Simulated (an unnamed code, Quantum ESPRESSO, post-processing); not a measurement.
# honeycomb InP, 1 layer: response to a perpendicular field, part 5 of 7

Aim: how honeycomb InP, 1 layer screens a field along its normal, and what the field does to its bands.

Quantum ESPRESSO 7.5; plane-wave DFT, RPBE, GBRV ultrasoft pseudopotentials made under PBE; geometry and cross-check by the unnamed code with PAW datasets.

So far. Step 10 (Bands along a path: field 0.2 V/Å): Along this path the valence top lies at K and the conduction bottom at Γ. Step 11 (Self-consistent run: field -0.2 V/Å): The dipole goes from 0.0903 to 0.0352 e Å, 0.2754 e Å per V/Å.

## 12. Electrostatic potential

f3.pot.in

```
&inputpp
  prefix = 'f3'
  outdir = './out'
  filplot = 'f3.pot.dat'
  plot_num = 11
/
```

Started as:

```console
$ OMP_NUM_THREADS=1 mpirun -n 2 pp.x -in f3.pot.in > f3.pot.out
```

Read from the output:

| Item | Value |
| --- | --- |
| slope of the potential above | -0.1998 eV/Å |
| upper vacuum line continued to the top atoms, over the valence top | 4.804 eV |
| slope of the potential below | -0.2000 eV/Å |
| lower vacuum line continued to the bottom atoms, over the valence top | 5.318 eV |

The slope in the vacuum is -0.200 eV/Å for an applied -0.20 V/Å, as it should be.

Each curve counts from the valence top of its own run.

The runs together. Table of potential energy by z:

```
z (Å)  potential at 0 V/Å (eV)  potential at 0.1 V/Å (eV)  potential at 0.2 V/Å (eV)  potential at -0.2 V/Å (eV)
  0.0                     5.31                       4.95                       4.59                        6.04
  0.5                     5.57                       4.91                       4.24                        6.92
  1.0                     5.57                       4.96                       4.34                        6.82
  1.5                     5.57                       5.01                       4.44                        6.72
  2.0                     5.57                       5.06                       4.54                        6.62
  2.5                     5.57                       5.11                       4.64                        6.52
  3.0                     5.57                       5.16                       4.74                        6.42
  3.5                     5.57                       5.21                       4.84                        6.32
  4.0                     5.57                       5.26                       4.94                        6.22
  4.5                     5.57                       5.30                       5.04                        6.12
  5.0                     5.57                       5.35                       5.13                        6.02
  5.5                     5.56                       5.39                       5.23                        5.91
  6.0                     5.54                       5.41                       5.29                        5.78
  6.5                     5.42                       5.34                       5.27                        5.58
  7.0                     4.99                       4.95                       4.91                        5.07
  7.5                     3.26                       3.25                       3.23                        3.28
  8.0                    -3.11                      -3.11                      -3.12                       -3.11
  8.5                    -13.4                      -13.4                      -13.4                       -13.4
  9.0                    -12.6                      -12.5                      -12.5                       -12.6
  9.5                    -4.74                      -4.74                      -4.73                       -4.75
 10.0                     1.82                       1.84                       1.85                        1.80
 10.5                     3.82                       3.85                       3.88                        3.75
 11.0                     4.31                       4.38                       4.45                        4.18
 11.5                     4.46                       4.57                       4.68                        4.23
 12.0                     4.50                       4.66                       4.82                        4.18
 12.5                     4.51                       4.72                       4.93                        4.10
 13.0                     4.51                       4.77                       5.03                        4.00
 13.5                     4.51                       4.82                       5.13                        3.90
 14.0                     4.51                       4.87                       5.24                        3.80
 14.5                     4.51                       4.92                       5.34                        3.70
 15.0                     4.51                       4.97                       5.44                        3.60
 15.5                     4.51                       5.02                       5.54                        3.50
 16.0                     4.51                       5.07                       5.64                        3.40
 16.5                     4.51                       5.12                       5.74                        3.30
 17.0                     4.58                       5.15                       5.73                        3.44
```

## 13. Band structure: field -0.2 V/Å

f3.bands.in

```
&control
  prefix = 'f3.bands'
  outdir = './out'
  pseudo_dir = './pseudo'
  calculation = 'bands'
  tefield = .true.
  dipfield = .true.
/
&system
  ibrav = 0
  nat = 2
  ntyp = 2
  ecutwfc = 40
  ecutrho = 200
  input_dft = 'rpbe'
  occupations = 'smearing'
  smearing = 'fd'
  degauss = 0.004
  edir = 3
  emaxpos = 0.97
  eopreg = 0.04
  eamp = -0.00388938
  nbnd = 15
/
&electrons
  conv_thr = 1e-07
  mixing_beta = 0.4
  electron_maxstep = 120
  mixing_mode = 'local-TF'
/
ATOMIC_SPECIES
  P   30.9738  p_pbe_v1.5.uspp.F.UPF
  In  114.8180  in_pbe_v1.4.uspp.F.UPF
CELL_PARAMETERS angstrom
  4.22032262281796 0.00000000000000 -0.00000000000000
  -2.11016131140898 3.65490660352653 -0.00000000000000
  -0.00000000000000 -0.00000000000000 17.50000000000000
ATOMIC_POSITIONS crystal
  P   0.666666666667 0.333333333333 0.485775125302
  In  0.333333333333 0.666666666667 0.514224874698
K_POINTS crystal_b
4
  0.0000000000 0.0000000000 0.0000000000 14
  0.5000000000 0.0000000000 0.0000000000 14
  0.3333333333 0.3333333333 0.0000000000 14
  0.0000000000 0.0000000000 0.0000000000 1
```

Started as:

```console
$ cp -r out/f3.save out/f3.bands.save
$ cp out/f3.xml out/f3.bands.xml
$ OMP_NUM_THREADS=1 mpirun -n 2 pw.x -nk 2 -in f3.bands.in > f3.bands.out
```

Log:

```text
[banner, memory and clock lines left out]
Program PWSCF v.7.5 starts
[citation notice left out]

[...]
bravais-lattice index     =            0
     lattice parameter (alat)  =       7.9753  a.u.
     unit-cell volume          =    1821.6150 (a.u.)^3
     number of atoms/cell      =            2
     number of atomic types    =            2
     number of electrons       =        18.00
     number of Kohn-Sham states=           15
     kinetic-energy cutoff     =      40.0000  Ry
     charge density cutoff     =     200.0000  Ry
     Exchange-correlation= RPBE
                           (   1   4  44   4   0   0   0)

[...]
PseudoPot. # 1 for P  read from file:
     ./pseudo/p_pbe_v1.5.uspp.F.UPF
     Pseudo is Ultrasoft + core correction, Zval =  5.0
     Generated by new atomic code, or converted to UPF format
     Using radial grid of  903 points,  6 beta functions with:
                l(1) =   0
                l(2) =   0
                l(3) =   1
                l(4) =   1
                l(5) =   2
                l(6) =   2
     Q(r) pseudized with  8 coefficients,  rinner =    1.300   1.300   1.300
                                                       1.300   1.300

     PseudoPot. # 2 for In read from file:
     ./pseudo/in_pbe_v1.4.uspp.F.UPF
     Pseudo is Ultrasoft + core correction, Zval = 13.0
     Generated by new atomic code, or converted to UPF format
     Using radial grid of  889 points,  6 beta functions with:
                l(1) =   0
                l(2) =   0
                l(3) =   1
                l(4) =   1
                l(5) =   2
                l(6) =   2
     Q(r) pseudized with  6 coefficients,  rinner =    1.400   1.400   1.400
                                                       1.400   1.400

     atomic species   valence    mass     pseudopotential
     P                 5.00    30.97380     P ( 1.00)
     In               13.00   114.81800     In( 1.00)

     No symmetry found

[...]
number of k points=    43  Fermi-Dirac smearing, width (Ry)=  0.0040
[...]
Dense  grid:    86843 G-vectors     FFT dimensions: (  36,  36, 150)

     Smooth grid:    62119 G-vectors     FFT dimensions: (  36,  36, 135)

     The potential is recalculated from file :
     ./out/f3.bands.save/charge-density

     negative rho (up, down):  2.122E-04 0.000E+00

     Adding external electric field

     Computed dipole along edir(3) :
        Dipole                0.0666 Ry au,          0.1693 Debye
        Dipole field          0.0005 Ry au,

        E field amplitude [Ha a.u.]: -3.8894E-03
        Potential amp.       -0.2761 Ry
        Total length         31.7474 bohr

     Starting wfcs are   13 randomized atomic wfcs +    2 random wfcs

     Band Structure Calculation
     Davidson diagonalization with overlap

     ethr =  5.56E-10,  avg # of iterations = 66.7

     End of band structure calculation

          k = 0.0000 0.0000 0.0000 (  7687 PWs)   bands (ev):

   -17.0418 -16.9038 -16.9038 -16.8126 -16.8126 -12.9462  -4.8438  -3.0984
    -3.0984  -1.7604   0.2584   1.3203   2.1011   2.1011   2.5023

          k = 0.0357 0.0206 0.0000 (  7663 PWs)   bands (ev):

   -17.0412 -16.9042 -16.9031 -16.8128 -16.8123 -12.9355  -4.8442  -3.2450
    -3.1207  -1.6233   0.2747   1.3325   2.0755   2.1437   2.5181

[...]
```

Band numbers count within the set of bands kept for display. The electronic bands at the labelled points (eV, zero at the highest filled level of the SCF mesh; v1 is the highest filled band, c1 the lowest empty one):

```
  point     v3     v2     v1    c1    c2    c3    c4
      Γ  -1.94  -0.19  -0.19  1.15  3.17  4.23  5.01
halfway  -3.27  -1.12  -0.93  2.48  3.48  4.50  5.38
      M  -5.09  -1.47  -0.34  2.04  2.89  5.78  6.31
halfway  -5.06  -2.24  -0.17  2.19  3.97  5.83  6.42
      K  -5.09  -2.80   0.00  2.16  5.43  5.47  6.54
halfway  -3.60  -1.43  -0.95  2.76  4.06  4.58  4.99
      Γ  -1.94  -0.19  -0.19  1.15  3.17  4.23  5.01
```

The electronic bands as a text plot (rows in eV, shown from -5.1 to 5.4 only):

```
    5.2 |+++++  ++++    +++           +++ ++++ ++  +++       ++++
    4.8 |  +++++    ++++                      ++++++++++++++++
    4.3 |+++++++++++                ++           +++  +++++++++++
    3.9 |                         ++                +++++
    3.4 |  ++++++++++++         ++                       +++++
    3.0 |++            +++++++++                              +++
    2.6 |        ++++++                        ++++++++++
    2.1 |     +++      ++++++++++++++++++++++++          ++++
    1.7 |  +++                                               +
    1.3 |++                                                   +++
    0.8 |
    0.4 |
   -0.1 |**                     ***************               ***
   -0.5 | *******      *********               ****      *******
   -0.9 |    *   ******                            ******  ***
   -1.4 |     *****  ***********                    *******
   -1.8 |*****                  **               ***         ****
   -2.2 |     **                  ***         ***        ****
   -2.7 |       ***                  *********          *
   -3.1 |          *                                  **
   -3.6 |           *                               **
   -4.0 |            **                            *
   -4.4 |              *                       ****
   -4.9 |               ***********************
         Γ                   M           K                      Γ
```

Upper empty bands that drop with the field can be states of the vacuum, held by the sawtooth; they depend on the cell's width.

Along this path the valence top lies at K and the conduction bottom at Γ.

## 14. Density by pp.x

plot_num = 0 writes the valence density.

f0.rho.in

```
&inputpp
  prefix = 'f0'
  outdir = './out'
  filplot = 'f0.rho.dat'
  plot_num = 0
/
```

Started as:

```console
$ OMP_NUM_THREADS=1 mpirun -n 2 pp.x -in f0.rho.in > f0.rho.out
```

Log:

```text
[banner, memory and clock lines left out]
Program POST-PROC v.7.5 starts

          URL

     ./out/f0.save/

     IMPORTANT: XC functional enforced from input :
     Exchange-correlation= RPBE
                           (   1   4  44   4   0   0   0)
     Any further DFT definition will be discarded
     Please, verify this is what you really want

     negative rho (up, down):  2.147E-04 0.000E+00

     Adding external electric field

     Computed dipole along edir(3) :
        Dipole                0.1707 Ry au,          0.4339 Debye
        Dipole field          0.0012 Ry au,

        Potential amp.       -0.0748 Ry
        Total length         31.7474 bohr

     Calling punch_plot, plot_num =   0
     Writing data to file  f0.rho.dat
     Message from routine chdens:
     namelist plot not found or invalid, exiting

Note: The following floating-point exceptions are signalling: IEEE_UNDERFLOW_FLAG
Note: The following floating-point exceptions are signalling: IEEE_UNDERFLOW_FLAG
```

Read from the output:

* electrons by integration: 18.00 e

Mean over planes. Valence density, planar mean against z:

z (Å), valence density, planar mean (e/Å³) and a bar:
```
        4      0.000 
        5      0.000 
        6      0.002 
        7      0.024 #
        8      0.227 ########
        9      0.905 ##############################
       10      0.092 ###
       11      0.007 
       12      0.001 
       13      0.000
```

Valence density in the ca plane at fractional y = 0.333, with atoms of P within 0.2 Å of it. It is the smooth field of the valence electrons, not physical close to the nuclei.

Values in units of 1e-1 e/Å³, 6 rows by 16 columns, each cell a mean:
```
0.0 0.0 0.0 0.0 0.0 0.0 0.6 3.9 3.4 0.5 0.0 0.0 0.0 0.0 0.0 0.0
0.0 0.0 0.0 0.0 0.0 0.0 1.3 6.6 4.6 0.7 0.0 0.0 0.0 0.0 0.0 0.0
0.0 0.0 0.0 0.0 0.0 0.0 1.1 5.7 4.6 0.6 0.0 0.0 0.0 0.0 0.0 0.0
0.0 0.0 0.0 0.0 0.0 0.0 0.4 2.7 2.7 0.4 0.0 0.0 0.0 0.0 0.0 0.0
0.0 0.0 0.0 0.0 0.0 0.0 0.1 1.0 1.8 0.4 0.0 0.0 0.0 0.0 0.0 0.0
0.0 0.0 0.0 0.0 0.0 0.0 0.2 1.2 1.8 0.4 0.0 0.0 0.0 0.0 0.0 0.0
```
Columns run along c (17.5 Å), rows up along a (4.2 Å). Atoms in or near the plane, at fractional coordinates: P at (0.49, 0.67).

The density integrates to 18.000 electrons, as the 18 of the input ask.

## 15. Valence density

f2.rho.in

```
&inputpp
  prefix = 'f2'
  outdir = './out'
  filplot = 'f2.rho.dat'
  plot_num = 0
/
```

Started as:

```console
$ OMP_NUM_THREADS=1 mpirun -n 2 pp.x -in f2.rho.in > f2.rho.out
```

## 16. Charge moved by a field of 0.2 V/Å

This step gave:

| Item | Value |
| --- | --- |
| largest charge moved across a plane | 0.001089 e/Å² |
| dipole step | -0.6425 eV |

Table of planar mean by z:

```
z (Å)  planar mean (e/Å³)
    2              2.4e-8
    3              2.4e-7
    4              2.3e-6
    5              2.0e-5
    6              1.2e-4
    7              5.7e-4
    8              3.1e-4
    9              1.4e-4
   10             -7.3e-4
   11             -3.3e-4
   12             -6.7e-5
   13             -1.0e-5
   14             -1.2e-6
   15             -1.2e-7
   16             -1.2e-8
```

Table of running integral, electrons below z by z:

```
z (Å)  running integral, electrons below z (e/Å²)
  2.5                                      3.7e-8
  3.0                                      1.2e-7
  3.5                                      3.7e-7
  4.0                                      1.2e-6
  4.5                                      3.6e-6
  5.0                                      1.0e-5
  5.5                                      2.9e-5
  6.0                                      7.5e-5
  6.5                                      1.8e-4
  7.0                                      4.1e-4
  7.5                                      7.6e-4
  8.0                                     0.00102
  8.5                                     0.00104
  9.0                                     0.00108
  9.5                                     0.00104
 10.0                                      7.5e-4
 10.5                                      4.0e-4
 11.0                                      1.8e-4
 11.5                                      7.9e-5
 12.0                                      3.2e-5
 12.5                                      1.2e-5
 13.0                                      4.2e-6
 13.5                                      1.4e-6
 14.0                                      4.5e-7
 14.5                                      1.4e-7
 15.0                                      4.5e-8
```

## 17. Polarisability from the dipole between 0 and 0.1 V/A

Read from the output:

- change of slope in the vacuum: 0.09998 eV/Å
- polarisability a cell: 3.952 Å³
- sheet polarisability 4πα/A: 3.220 Å

The change of the potential energy, second field less first by z:

```
z (Å)  change of the potential energy, second field less first (eV)
  0.0                                                        -0.365
  0.5                                                        -0.672
  1.0                                                        -0.622
  1.5                                                        -0.572
  2.0                                                        -0.522
  2.5                                                        -0.472
  3.0                                                        -0.422
  3.5                                                        -0.372
  4.0                                                        -0.322
  4.5                                                        -0.272
  5.0                                                        -0.222
  5.5                                                        -0.173
  6.0                                                        -0.125
  6.5                                                       -0.0798
  7.0                                                       -0.0411
  7.5                                                       -0.0152
  8.0                                                      -0.00471
  8.5                                                      -0.00154
  9.0                                                       0.00118
  9.5                                                       0.00225
 10.0                                                       0.00917
 10.5                                                        0.0312
 11.0                                                        0.0671
 11.5                                                         0.111
 12.0                                                         0.158
 12.5                                                         0.207
 13.0                                                         0.256
 13.5                                                         0.306
 14.0                                                         0.356
 14.5                                                         0.406
 15.0                                                         0.456
 15.5                                                         0.506
 16.0                                                         0.556
 16.5                                                         0.606
 17.0                                                         0.571
```

## 18. Dipole against field

Dipole along the normal, dipole moment against applied field:

```
applied field (V/Å)  dipole along the normal, dipole moment (e·Å)
             -0.200                                        0.0352
              0.000                                        0.0903
              0.100                                         0.118
              0.200                                         0.145
```

(Continued in part 6 of 7.)

[Logs are printed without paths, hosts, clocks, repeated set-up lines and the standing remarks that a program may print on its own settings, such as how far it seeks lower states.]

[Hosts, paths, dates, database ids (printed as entryN), source tags and the programs' standing remarks are cut or masked in the printed files.]

[Maps of the electrostatic potential energy from the unnamed code leave out the sawtooth potential of an applied field or a dipole correction, so their vacuum need not be flat; planar profiles and work functions include it.]
